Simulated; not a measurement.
# How strongly the parts of twisted 2H-WTe2 alternating trilayer, 27.80° (117 atoms) bind, part 4 of 4

How much energy holds the two parts of twisted 2H-WTe2 alternating trilayer, 27.80° (117 atoms) together, how does it fall off with distance, and how much does it hang on the functional?

Kohn-Sham DFT, PBE+D3(BJ), PAW (set soft_2, large core), plane waves.

The cell: 39 W and 78 Te. Spin–orbit coupling is left out.

So far. Step 11 (Upper part moved by +3 Å): Upper part moved by +3 Å: the energy stands 3.24 eV above that of the reference.

## 14. Upper part, PBE+D4

Level of this step: Kohn-Sham DFT, PBE+D4, PAW (set soft_2), plane waves.

A part alone at that level.

Contents of input.yaml:

```yaml
crystal:
  lattice:
    - [12.6915, 0.0, 0.0]
    - [-6.34575, 10.99116, 0.0]
    - [0.0, 0.0, 32.0]
  atoms:
    [... the 39 atom lines of step 6 ...]
kpoints:
  mp_grid: { grid: [3, 3, 1] }
hamiltonian:
  xc: pbe
  dispersion: d4
scf:
  occupations: { method: fermi_dirac, width: 0.025 }
output:
  forces: true
```

Launch:

```bash
dft run input.yaml --threads 5 --pin off --max-ram 76800MiB --backend cuda --events-out ev --progress --plain --runs-dir out
```

Numbers of over 12 decimals in the logs are rounded to 6 here.

The program printed:

```text
[...]
GPU FFT provider: cuFFT
GPU libraries: cuBLAS 13.8.2, cuFFT 12.4.0, cuSOLVER 12.3.4
Crystal: 39 atoms, lattice volume = 4463.818 Å³
Basis set: ecut = 420 eV, 87299 PW (Γ), exchange–correlation on 180×180×432 points (8 copies of the dense FFT grid, shifted against one another)
Bands: 338, of which v1, the nominal top of the filled ones, is band 299 counted from 1 (298 counted from 0)
Symmetry: 1 space group operations
[...]
k-points: 5 of 9 (time reversal used)
[...]
GPU buffer pool allocated for 1749600 grid points (all kernels)
[...]
SCF iter   1: F=—  HF=-316501.096588 eV  |F-HF|=—  |Δ(HF+E_count)|=         —  Δρ=2.10e-3  dr2=9.67e-2  ethr=1.77e-3  ⟨swp⟩=8.0  Hψ=7127  notcnv=0
[...]
SCF iter  13: F=-316501.187823 eV  HF=-316501.187823 eV  |F-HF|=3.67e-8  |Δ(HF+E_count)|=   1.47e-8  Δρ=4.75e-7  dr2=3.64e-8  ethr=1.67e-11  ⟨swp⟩=3.0  Hψ=4482  notcnv=0
SCF 1 converged in 13 iterations: F = -316501.187823 eV  dr2 = 3.64e-8
[...]
SCF converged after 13 iterations
Free energy (F): -316501.187823 eV
[...]
Internal energy: -316501.187823 eV  (E = F + TS)
E sigma→0 (E₀):  -316501.187823 eV
Fermi energy:    -0.250222 eV
[...]
--- Forces (eV/Å), atoms counted from 1 ---
  atom   1  W     -0.00205006     0.00327905     0.01049798
  atom   2  Te    -0.00155374    -0.00052006    -0.02985245
  atom   3  Te    -0.10267944     0.00443836     0.00822587
  atom   4  W      0.01484308    -0.00923325     0.01170637
  atom   5  Te     0.00053187     0.00026888    -0.03175574
  atom   6  Te     0.07707392     0.03931863    -0.01470640
  atom   7  W      0.00124609    -0.00454207     0.01372823
  atom   8  Te    -0.00002178     0.00074602    -0.03094237
  atom   9  Te    -0.08983463    -0.07101869    -0.05175763
  atom  10  W      0.00194081    -0.00862423    -0.00563511
  atom  11  Te    -0.00056748    -0.00278815    -0.02818492
  atom  12  Te     0.07117210    -0.03586069     0.08699327
  atom  13  W      0.00337800     0.01515226     0.00443003
  atom  14  Te    -0.00226843    -0.00034859    -0.02725051
[...]
atom  38  Te     0.00238619     0.00077292    -0.02886062
  atom  39  Te     0.02533081     0.11048966     0.03687232
  max |Σ_I F_I| component: 3.49e-5 eV/Å
```

The job ended after 5.4 s (1 × NVIDIA H100 80GB HBM3 with 5 threads of AMD EPYC 7R13 (Zen 3), shared host; peak memory 1.9 GiB).

That memory is the host's; the program planned 46.3 GiB on the GPU.

At this level the whole less its parts is -3.641 eV.

## 15. Whole cell, PBE

The three cells are solved again with another functional, at the same geometry, to see how much of the binding hangs on it.

This step: Kohn-Sham DFT, PBE, PAW (set soft_2), plane waves.

Input and log are left out; they have the form of those shown for this kind of step.

Wall time 15 s (1 × NVIDIA H100 80GB HBM3 with 5 threads of AMD EPYC 7R13 (Zen 3), shared host); peak memory 2.2 GiB.

## 16. Lower part, PBE

A part alone at that level.

input.yaml, the sections that differ from step 14:

```yaml
crystal:
  lattice:
    - [12.6915, 0.0, 0.0]
    - [-6.34575, 10.99116, 0.0]
    - [0.0, 0.0, 32.0]
  atoms:
    [... the 78 atom lines of step 5 ...]
hamiltonian:
  xc: pbe
# kpoints, scf, output: as in step 14
```

The program printed:

```text
[...]
GPU FFT provider: cuFFT
GPU libraries: cuBLAS 13.8.2, cuFFT 12.4.0, cuSOLVER 12.3.4
Crystal: 78 atoms, lattice volume = 4463.818 Å³
Basis set: ecut = 420 eV, 87299 PW (Γ), exchange–correlation on 180×180×432 points (8 copies of the dense FFT grid, shifted against one another)
Bands: 676, of which v1, the nominal top of the filled ones, is band 598 counted from 1 (597 counted from 0)
Symmetry: 1 space group operations
[...]
k-points: 5 of 9 (time reversal used)
[...]
GPU buffer pool allocated for 1749600 grid points (all kernels)
[...]
SCF iter   1: F=—  HF=-632967.066452 eV  |F-HF|=—  |Δ(HF+E_count)|=         —  Δρ=2.96e-3  dr2=9.51e-1  ethr=1.77e-3  ⟨swp⟩=8.4  Hψ=9024  notcnv=0  defer=69
[...]
SCF iter   6: F=—  HF=-632967.174511 eV  |F-HF|=—  |Δ(HF+E_count)|=   6.03e-3  Δρ=4.35e-5  dr2=2.84e-4  ethr=1.79e-7  ⟨swp⟩=3.0  Hψ=4199  notcnv=0  defer=290
[...]
SCF iter  12: F=—  HF=-632967.179603 eV  |F-HF|=—  |Δ(HF+E_count)|=   4.28e-8  Δρ=1.52e-6  dr2=4.16e-7  ethr=2.67e-11  ⟨swp⟩=2.0  Hψ=3965  notcnv=0  defer=290
SCF iter  13: F=-632967.179603 eV  HF=-632967.179603 eV  |F-HF|=6.05e-9  |Δ(HF+E_count)|=   3.75e-8  Δρ=5.72e-7  dr2=5.60e-8  ethr=8.36e-12  ⟨swp⟩=3.0  Hψ=8554  notcnv=0
SCF 1 converged in 13 iterations: F = -632967.179603 eV  dr2 = 5.60e-8
[...]
SCF converged after 13 iterations
Free energy (F): -632967.179603 eV
[...]
Internal energy: -632967.179603 eV  (E = F + TS)
E sigma→0 (E₀):  -632967.179603 eV
Fermi energy:    3.563196 eV
[...]
Σ components = -632967.179603   (vs F -632967.179603, Δ=0.00e0)
--- Forces (eV/Å), atoms counted from 1 ---
  atom   1  W      0.00161893     0.00201911    -0.05566793
  atom   2  Te    -0.00394241    -0.00080193    -0.01455331
  atom   3  Te    -0.00154474    -0.00252813    -0.14301110
  atom   4  W      0.00202395    -0.00019769    -0.05530459
[...]
atom  78  Te     0.00139059     0.00197765    -0.00162817
  max |Σ_I F_I| component: 1.75e-5 eV/Å
```

Wall time 9 s (1 × NVIDIA H100 80GB HBM3 with 5 threads); peak memory 2 GiB; 30 s of CPU time.

That memory is the host's; the program planned 75.8 GiB on the GPU.

## 17. Upper part, PBE

A part alone at that level.

Input and log are left out; they have the form of those shown for this kind of step.

Elapsed: 5.9 s, on 1 × NVIDIA H100 80GB HBM3 with 5 threads of AMD EPYC 7R13 (Zen 3), shared host; peak memory 1.9 GiB.

That memory is the host's; the program planned 46.3 GiB on the GPU.

At this level the whole less its parts is 0.774 eV.

## 18. Interaction energy

Whole cell less its two parts, each frozen at the geometry of the whole and solved in the same cell with the same functional, so that energy zeros cancel. The upper part is 'layer 3' and the lower part 'layer 1 and layer 2', so the cut is under the top layer, which needn't be the twisted interface. The nearest atoms of the two parts stand 3.69 Å apart. The face is 139.5 Å².

```csv
functional,interaction energy (eV),"of it, the added dispersion term (eV)",per area (meV/Å²),per area (J/m²),per atom of the upper part (meV)
PBE+D3(BJ),-4.238,-5.014,-30.4,-0.49,-108.7
PBE+D4,-3.641,-4.415,-26.1,-0.42,-93.4
PBE,0.774,-,5.5,0.09,19.8
```

## 19. Energy against separation

The upper part is moved rigidly along the normal from its place in the reference.

```csv
shift (Å),energy change (eV),per area (meV/Å²),share of the binding lost (%),gap (eV)
-0.3,0.416,2.98,-,1.05
+0.0,0.000,0.00,-,1.14
+0.3,0.228,1.64,5,1.14
+0.8,1.042,7.47,25,1.14
+1.6,2.216,15.89,52,1.14
+3.0,3.237,23.20,76,1.14
```

## 20. Levels of whole and parts

```csv
cell,gap (eV),"vacuum level at the upper face, over the highest filled level, or over E_F where no gap is given (eV)",moment (μB)
whole,1.14,4.67,no spin
lower part,1.15,4.67,no spin
upper part,1.16,4.66,no spin
```

## 21. Outcome

The parts bind with 30.4 meV/Å² (4.24 eV for the cell) at the level PBE+D3(BJ), the size of van der Waals binding between sheets. The added dispersion term contributes -5.014 eV, the functional itself 0.775 eV. At this one geometry the functionals range from -30.4 (PBE+D3(BJ)) to 5.5 meV/Å² (PBE). The curvature over ±0.3 Å is 0.82×10²⁰ N/m³, and the energy rises faster on the near side. At +3.0 Å, 76 % of the binding is lost; the shift also narrows the vacuum to the periodic image. On the run's k-points the gap of the whole, 1.14 eV, lies 0.0082 eV under the smaller of the parts'.

**Limits.** The parts are frozen, so the energy of their deformation isn't counted. No correction is made for dipoles across the vacuum, and the parts also feel their periodic images through it.

The DFT runs together took 4.6 min of wall time.

[Logs are printed without paths, hosts, clocks, repeated set-up lines and the standing remarks that a program may print on its own settings, such as how far it seeks lower states.]

[Hosts, paths, dates, database ids (printed as entryN), source tags and the programs' standing remarks are cut or masked in the printed files.]
